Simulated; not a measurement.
# Band gap of MoSi2N4/MoSi2N4 (MoSi2N4 type bilayer) from density functionals to GW, part 2 of 2

What gap does each level of theory give for MoSi2N4/MoSi2N4 (MoSi2N4 type bilayer), and in what time?

Density functionals, hybrids and G0W0, plane waves, PAW. Known limits of the many-body steps: finite bands, screening cutoff and k mesh; no spin-orbit coupling in G0W0; screening cutoff under 40 eV in some runs.

So far. Step 3 (PBE+SOC on the 9×9×1 mesh): Over mesh and listed points the gap is 1.749 eV, from k = Γ to k = (0.333, 0.333, 0.000). The least direct gap found is 2.025 eV, at k = (0.333, 0.333, 0.000). PBE+SOC against PBE: 1.749 − 1.752 = −0.003 eV, with the same mesh, set of files (read in its fully relativistic form for the spin-orbit run) and cutoff, and both edges at the same k points.

## Step 5: G0W0@PBE, 6×6×1 mesh, 388 empty bands, screening to 55 eV, PAW set soft_1 files

G0W0 replaces the xc potential by a self-energy built once from the orbitals of the start. Levels are corrected in the window of bands that the input names, at points of the mesh.

This step: G0W0 on PBE, plane waves, PAW; PAW set soft_1.

input.yaml

```yaml
crystal:
  lattice:
    - [2.8930144177, 0.0, 0.0]
    - [-1.4465072088, 2.5054239792, 0.0]
    - [0.0, 0.0, 57.9]
  atoms:
    - { symbol: Mo, position: [0.0, 0.0, 0.4104804936] }
    - { symbol: "N", position: [0.3333333333, 0.6666666667, 0.4319520247] }
    - { symbol: "N", position: [0.3333333333, 0.6666666667, 0.3890019749] }
    - { symbol: Si, position: [0.3333333333, 0.6666666667, 0.4619885964] }
    - { symbol: Si, position: [0.3333333333, 0.6666666667, 0.3589549054] }
    - { symbol: "N", position: [0.6666666667, 0.3333333333, 0.4707827309] }
    - { symbol: "N", position: [0.6666666667, 0.3333333333, 0.3501284131] }
    - { symbol: Mo, position: [0.0, 0.0, 0.5895195064] }
    - { symbol: "N", position: [0.3333333333, 0.6666666667, 0.6109980251] }
    - { symbol: "N", position: [0.3333333333, 0.6666666667, 0.5680479753] }
    - { symbol: Si, position: [0.3333333333, 0.6666666667, 0.6410450946] }
    - { symbol: Si, position: [0.3333333333, 0.6666666667, 0.5380114036] }
    - { symbol: "N", position: [0.6666666667, 0.3333333333, 0.6498715869] }
    - { symbol: "N", position: [0.6666666667, 0.3333333333, 0.5292172691] }
  periodic: [true, true, false]
kpoints:
  mp_grid: { grid: [6, 6, 1] }
hamiltonian:
  xc: pbe
  pseudopotentials: { kind: paw, paw: { folder: soft_1 } }
scf:
  occupations: { method: fixed }
  convergence: { dr2_threshold: 1.0e-10 }
gw:
  n_empty_bands: 388
  ecut_chi: 55.0
  qp_bands: [v4, c4]
  qp_kpoints: band_edges
  screening: { model: contour_deformation }
```

On the command line:

```bash
dft run input.yaml --threads 8 --pin off --max-ram 17510MiB --backend cpu --events-out ev --progress --plain --runs-dir out
```

Numbers of over 12 decimals in the logs are rounded to 6 here.

Log:

```text
[...]
Crystal: 14 atoms, lattice volume = 419.672 Å³
Basis set: ecut = 420 eV, 8173 PW (Γ)
Bands: 56, of which v1, the nominal top of the filled ones, is band 42 counted from 1 (41 counted from 0)
Symmetry: 12 space group operations
[...]
k-points: 7 of 36 (time reversal used)
[...]
0    46     -2.5644   -15.2358    -3.8077   -20.2138  0.7529    -1.3582    -1.3941  root
[...]
6    43     -3.5986   -17.2280    -3.2416   -21.5659  0.7565    -2.4771    -2.5024  root
     6    44     -3.5986   -17.2280    -3.2416   -21.5659  0.7565    -2.4771    -2.5024  root
     6    45     -1.3032   -15.8953    -5.0264   -22.0581  0.7334    -0.1158    -0.1668  root
     6    46     -1.2689   -16.1717    -5.0611   -22.3836  0.7304    -0.0640    -0.1182  root
[key lines of the parts left out:]
SCF converged after 17 iterations
Free energy (F): -15540.181558 eV
Fermi energy:    -5.350166 eV
```

Wall time 3.4 min (8 threads of Arm Neoverse V2, shared host); peak memory 7.7 GiB.

Numbers from this step:

* bands summed: 430
* plane waves in the screening matrix: 389
* G0W0 gap over the corrected points: 2.528 eV
* k of the valence top: 0, 0, 0
* k of the conduction bottom: 0.3333, 0.3333, 0
* starting gap on the mesh: 1.752 eV
* Z at the valence top: 0.7615
* Z at the conduction bottom: 0.7565
* least direct G0W0 gap over the corrected points: 2.824 eV

Over 6 of 7 irreducible mesh points the G0W0 gap is 2.528 eV, from k = Γ to k = (0.333, 0.333, 0.000). The PBE gap of this run on the mesh is 1.752 eV. The two states that bound the G0W0 gap lie that far apart at the start, so the correction of the gap is 2.528 − 1.752 = +0.776 eV.

## Step 6: The ladder

Each gap is the least one over the points named; times are wall times on shared hosts, not benchmarks. A G0W0 time includes the run's own self-consistent start. Runs with listed points see these and the mesh alone, so an edge that moves elsewhere is missed. Rows marked * are further runs, not shown as steps, whose inputs differ from the G0W0 step on the same start in the columns given; solver thresholds can differ too.

```csv
level,mesh,"files, cutoff","bands summed, screening",points,gap (eV),valence top,conduction bottom,least direct gap (eV),time
PBE,9×9×1,"soft_1 PAW, 420 eV",-,mesh and path,1.752,Γ,"(0.333, 0.333, 0.000)",2.092,11 s
PBE+SOC,9×9×1,"soft_1 PAW, 420 eV",-,mesh and listed points,1.749,Γ,"(0.333, 0.333, 0.000)",2.025,53 s
HSE06,6×6×1,"soft_1 PAW, 420 eV",-,mesh and listed points,2.315,Γ,"(0.333, 0.333, 0.000)",2.590,70 s
G0W0@PBE*,6×6×1,"soft_1 PAW, 420 eV","198, 30 eV",6 of 7 irreducible mesh points,2.588,Γ,"(0.333, 0.333, 0.000)",2.848,58 s
G0W0@PBE,6×6×1,"soft_1 PAW, 420 eV","430, 55 eV",6 of 7 irreducible mesh points,2.528,Γ,"(0.333, 0.333, 0.000)",2.824,3.4 min
```

## Step 7: What came out

```yaml
pbe_over_mesh_and_path: 1.752 eV
pbe_soc_over_mesh_and_listed_points: 1.749 eV
hse06_over_mesh_and_listed_points: 2.315 eV
g0w0_pbe_430_bands_6x6x1_over_6_of_7_irreducible_mesh_points: 2.528 eV
known_limits: finite bands, screening cutoff and k mesh; no spin-orbit coupling in G0W0; screening cutoff under 40 eV in some runs
```

**Reading.** The rows run from 1.749 eV (PBE+SOC) to 2.588 eV (G0W0@PBE (198 bands, 6×6×1)). They differ in mesh, bands and screening cutoff of G0W0 and the points over which the gap was sought as well as in level, so only pairs that share these are like for like. PBE+SOC against PBE: 1.749 − 1.752 = −0.003 eV, with the same mesh, set of files (read in its fully relativistic form for the spin-orbit run) and cutoff, and both edges at the same k points. The spin-orbit run sees mesh and listed points alone, so its gap is an upper bound: the coupling can move an edge off these points, the more so as this crystal has no centre of inversion, and the change over the zone, its sign included where it is small, is not known. G0W0@PBE (430 bands, 6×6×1) moves the gap of its own start on the mesh by 2.528 − 1.752 = +0.776 eV, between the same two levels. Both edges that PBE shows over mesh and path lie at k points where levels were corrected. Levels at other points were not corrected, so a lower G0W0 gap elsewhere in the zone is not ruled out. What spin-orbit coupling does to the G0W0 levels was not computed, so no sum with the G0W0 gap is formed. For G0W0@PBE: from 198 bands and 30 eV to 430 bands and 55 eV the gap moves by 2.528 − 2.588 = −0.060 eV; bands and screening cutoff rise together, so their parts are not told apart. Two runs can't test a law of convergence, so the limit is not known. The G0W0 runs are scalar-relativistic. No pair of G0W0 runs that differ in the mesh alone is shown (6×6×1 is a supercell whose nearest images lie 17 Å apart), so the error from the mesh is not known here. G0W0 is shown with one set of atomic data (soft_1 PAW), so the error from the files is not known here. A screening cutoff under 40 eV is crude: G0W0@PBE with 198 bands at 30 eV.

[Paths, hosts, dates, memory and timing lines, banners, echoed tables and standing remarks are left out of the program output.]

[Logs are printed without paths, hosts, clocks, repeated set-up lines and the standing remarks that a program may print on its own settings, such as how far it seeks lower states.]

[Runs of the session that timed out or met a known fault of the program may be left out.]

[Cells called generated may have been cut or substituted from an entry of the Crystallography Open Database or the Materials Project.]

[Hosts, paths, dates, database ids (printed as entryN), source tags and the programs' standing remarks are cut or masked in the printed files.]
